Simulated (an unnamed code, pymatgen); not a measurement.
**TiClF: diffraction from a script**

Wanted: positions, intensities and indices of the lines of TiClF. The structure is made up (other elements in a known structure type) and was relaxed with DFT (PBEsol) in that symmetry; it need not be stable.

Library: pymatgen 2026.9.24; kinematic powder X-ray diffraction, neutral independent atoms without anomalous dispersion, Lorentz-polarisation factor of an unpolarised beam without monochromator. For the neutron runs: kinematic powder neutron diffraction, constant wavelength, bound coherent scattering lengths of natural elements, Lorentz factor 1/(sin² θ cos θ), nuclear scattering alone.

## Run 1: X-rays of λ = 0.1173 Å

run.py:

```python
from pymatgen.analysis.diffraction.xrd import XRDCalculator
from pymatgen.core import Lattice, Structure

s = Structure.from_spacegroup(
    "P4/nmm", Lattice.tetragonal(3.2066, 8.44312),
    ["Ti", "Cl", "F"],
    [[0.5, 0, 0.82378],
     [0.5, 0, 0.32024],
     [0.5, 0.5, 0]], tol=1e-3)
print(s.composition.formula, "|", len(s), "sites | density %.3f g/cm^3" % s.density)
calc = XRDCalculator(wavelength=0.1173)
pat = calc.get_pattern(s, two_theta_range=(0, 7))
rows = sorted(zip(pat.y, pat.x, pat.d_hkls, pat.hkls), key=lambda r: -r[0])[:25]
print("the strongest lines\n     I   2theta       d  hkl")
for i, tt, d, hkls in rows:
    print("%6.1f %8.3f %7.4f  " % (i, tt, d) + " ".join("(" + " ".join(map(str, h["hkl"])) + ")x%d" % h["multiplicity"] for h in hkls))
```

```console
$ python run.py
```

```text
Ti2 Cl2 F2 | 6 sites | density 3.914 g/cm^3
the strongest lines
     I   2theta       d  hkl
 100.0    2.632  2.5535  (1 0 2)x8
  67.8    0.796  8.4431  (0 0 1)x2
  55.8    3.365  1.9975  (1 1 2)x8
  49.6    3.813  1.7631  (1 0 4)x8
  33.2    2.964  2.2674  (1 1 0)x4
  29.1    4.193  1.6033  (2 0 0)x4
  28.5    4.951  1.3578  (2 1 2)x16
  27.5    5.668  1.1862  (2 1 4)x16
  21.5    1.592  4.2216  (0 0 2)x2
  11.8    6.358  1.0576  (2 0 6)x8
   9.7    6.820  0.9860  (3 1 2)x16
   8.9    5.931  1.1337  (2 2 0)x4
   8.1    4.777  1.4072  (0 0 6)x2
   8.0    3.807  1.7657  (1 1 3)x8
   7.8    5.623  1.1956  (1 1 6)x8
   7.3    4.351  1.5450  (1 1 4)x8
   5.8    6.632  1.0140  (3 1 0)x8
   5.7    6.490  1.0362  (3 0 2)x8
   5.1    4.485  1.4988  (2 0 2)x8
   3.4    2.242  2.9977  (1 0 1)x8
   3.3    4.268  1.5752  (2 0 1)x8
   3.1    5.218  1.2886  (1 0 6)x8
   2.7    6.695  1.0044  (2 1 6)x16
   2.6    3.069  2.1898  (1 1 1)x8
   2.1    6.141  1.0949  (2 2 2)x8
```

Run time: 1.4 s on 4 threads of Arm Neoverse V1, on a shared host, peak memory 0.17 GiB.

25 lines are printed; the strongest is 102 at 2.63° (d = 2.554 Å).

## Run 2: neutrons of λ = 1.494 Å

File sample.cif:

```cif
data_sample
_cell_length_a 3.20660
_cell_length_b 3.20660
_cell_length_c 8.44312
_cell_angle_alpha 90.0000
_cell_angle_beta 90.0000
_cell_angle_gamma 90.0000
_space_group_name_H-M_alt 'P4/nmm'
_space_group_IT_number 129
loop_
_space_group_symop_operation_xyz
  'x,y,z'
  '-y+1/2,x+1/2,z'
  '-x,-y,z'
  'y+1/2,-x+1/2,z'
  'x+1/2,-y+1/2,-z'
  '-y,-x,-z'
  '-x+1/2,y+1/2,-z'
  'y,x,-z'
  '-x+1/2,-y+1/2,-z'
  'y,-x,-z'
  'x+1/2,y+1/2,-z'
  '-y,x,-z'
  '-x,y,z'
  'y+1/2,x+1/2,z'
  'x,-y,z'
  '-y+1/2,-x+1/2,z'
loop_
_atom_site_label
_atom_site_type_symbol
_atom_site_fract_x
_atom_site_fract_y
_atom_site_fract_z
_atom_site_occupancy
  Ti1 Ti 0.500000 0.000000 0.82378 1
  Cl1 Cl 0.500000 0.000000 0.32024 1
  F1 F 0.500000 0.500000 0.000000 1
```

run.py:

```python
from pymatgen.analysis.diffraction.neutron import NDCalculator
from pymatgen.core import Structure

s = Structure.from_file("sample.cif")
print(s.composition.formula, "|", len(s), "sites | density %.3f g/cm^3" % s.density)
calc = NDCalculator(wavelength=1.494, debye_waller_factors={"Ti": 0.26, "Cl": 0.27, "F": 0.3})
pat = calc.get_pattern(s, two_theta_range=(0, 90))
print("2theta      d       I   hkl x multiplicity")
for tt, d, i, hkls in zip(pat.x, pat.d_hkls, pat.y, pat.hkls):
    if i >= 1:
        print("%7.3f %7.4f %7.2f  " % (tt, d, i) + " ".join("(" + " ".join(map(str, h["hkl"])) + ")x%d" % h["multiplicity"] for h in hkls))
```

```console
$ python run.py
```

```text
Ti2 Cl2 F2 | 6 sites | density 3.914 g/cm^3
2theta      d       I   hkl x multiplicity
 28.859  2.9977  100.00  (1 0 1)x8
 30.784  2.8144   53.83  (0 0 3)x2
 34.020  2.5535   11.45  (1 0 2)x8
 39.891  2.1898   50.08  (1 1 1)x8
 41.361  2.1152    3.22  (1 0 3)x8
 41.452  2.1108    2.08  (0 0 4)x2
 43.921  1.9975   30.84  (1 1 2)x8
 50.057  1.7657   12.94  (1 1 3)x8
 50.135  1.7631    9.69  (1 0 4)x8
 52.511  1.6886    1.27  (0 0 5)x2
 55.539  1.6033   15.18  (2 0 0)x4
 57.830  1.5450    8.72  (1 1 4)x8
 59.995  1.4941   12.42  (1 0 5)x8
 63.790  1.4138   48.17  (2 1 1)x16
 64.125  1.4072    5.10  (0 0 6)x2
 64.853  1.3931   57.09  (2 0 3)x8
 66.753  1.3578    7.03  (2 1 2)x16
 66.950  1.3543   40.83  (1 1 5)x8
 70.861  1.2886    1.65  (1 0 6)x8
 71.554  1.2777    2.57  (2 1 3)x16
 71.617  1.2767    3.30  (2 0 4)x8
 76.533  1.2062    1.12  (0 0 7)x2
 78.064  1.1862    9.70  (2 1 4)x16
 79.953  1.1627    2.69  (2 0 5)x8
 82.432  1.1337    8.44  (2 2 0)x4
 82.857  1.1289   20.50  (1 0 7)x8
 86.220  1.0931   14.97  (2 1 5)x16
 89.094  1.0649    3.36  (1 1 7)x8
 89.570  1.0604   15.39  (3 0 1)x8
 89.871  1.0576   13.04  (2 0 6)x8
```

Run time: 1.4 s on 4 threads of Arm Neoverse V1 (shared host), peak memory 0.17 GiB.

30 lines are printed; the strongest is 101 at 28.86° (d = 2.998 Å).

## Run 3: Co Kα (mean) X-rays, λ = 1.79026 Å

run.py:

```python
from pymatgen.analysis.diffraction.xrd import XRDCalculator
from pymatgen.core import Structure

s = Structure.from_file("sample.cif")
print(s.composition.formula, "|", len(s), "sites | density %.3f g/cm^3" % s.density)
calc = XRDCalculator(wavelength="CoKa", debye_waller_factors={"Ti": 0.89, "Cl": 1.15, "F": 1.35})
pat = calc.get_pattern(s, two_theta_range=(10, 95))
print("2theta      d       I   hkl x multiplicity")
for tt, d, i, hkls in zip(pat.x, pat.d_hkls, pat.y, pat.hkls):
    if i >= 2:
        print("%7.3f %7.4f %7.2f  " % (tt, d, i) + " ".join("(" + " ".join(map(str, h["hkl"])) + ")x%d" % h["multiplicity"] for h in hkls))
```

```console
$ python run.py
```

```text
Ti2 Cl2 F2 | 6 sites | density 3.914 g/cm^3
2theta      d       I   hkl x multiplicity
 12.172  8.4431   85.24  (0 0 1)x2
 24.484  4.2216   25.35  (0 0 2)x2
 34.748  2.9977    3.85  (1 0 1)x8
 41.042  2.5535  100.00  (1 0 2)x8
 46.505  2.2674   31.47  (1 1 0)x4
 48.255  2.1898    2.19  (1 1 1)x8
 53.246  1.9975   47.62  (1 1 2)x8
 60.924  1.7657    6.39  (1 1 3)x8
 61.022  1.7631   39.02  (1 0 4)x8
 67.877  1.6033   21.00  (2 0 0)x4
 69.261  1.5752    2.33  (2 0 1)x8
 70.815  1.5450    5.06  (1 1 4)x8
 73.341  1.4988    3.68  (2 0 2)x8
 79.005  1.4072    5.36  (0 0 6)x2
 82.483  1.3578   18.97  (2 1 2)x16
 88.002  1.2886    2.08  (1 0 6)x8
```

Run time: 1.5 s on 4 threads of Arm Neoverse V1, with other jobs on the host, peak memory 0.18 GiB.

16 lines are printed; the strongest is 102 at 41.04° (d = 2.554 Å).

**Reading.** The cell of run 1 is tetragonal, P4/nmm. In the true structure no condition holds for general hkl: the lattice is primitive. Further conditions: hk0: h+k=2n (conditions on zones mark glide planes, those on rows screw axes). Absences alone leave P4/n and P4/nmm; intensities must choose among them.

[Logs are printed without paths, hosts, clocks, repeated set-up lines and the standing remarks that a program may print on its own settings, such as how far it seeks lower states.]

[A formula made up here can match a known compound.]
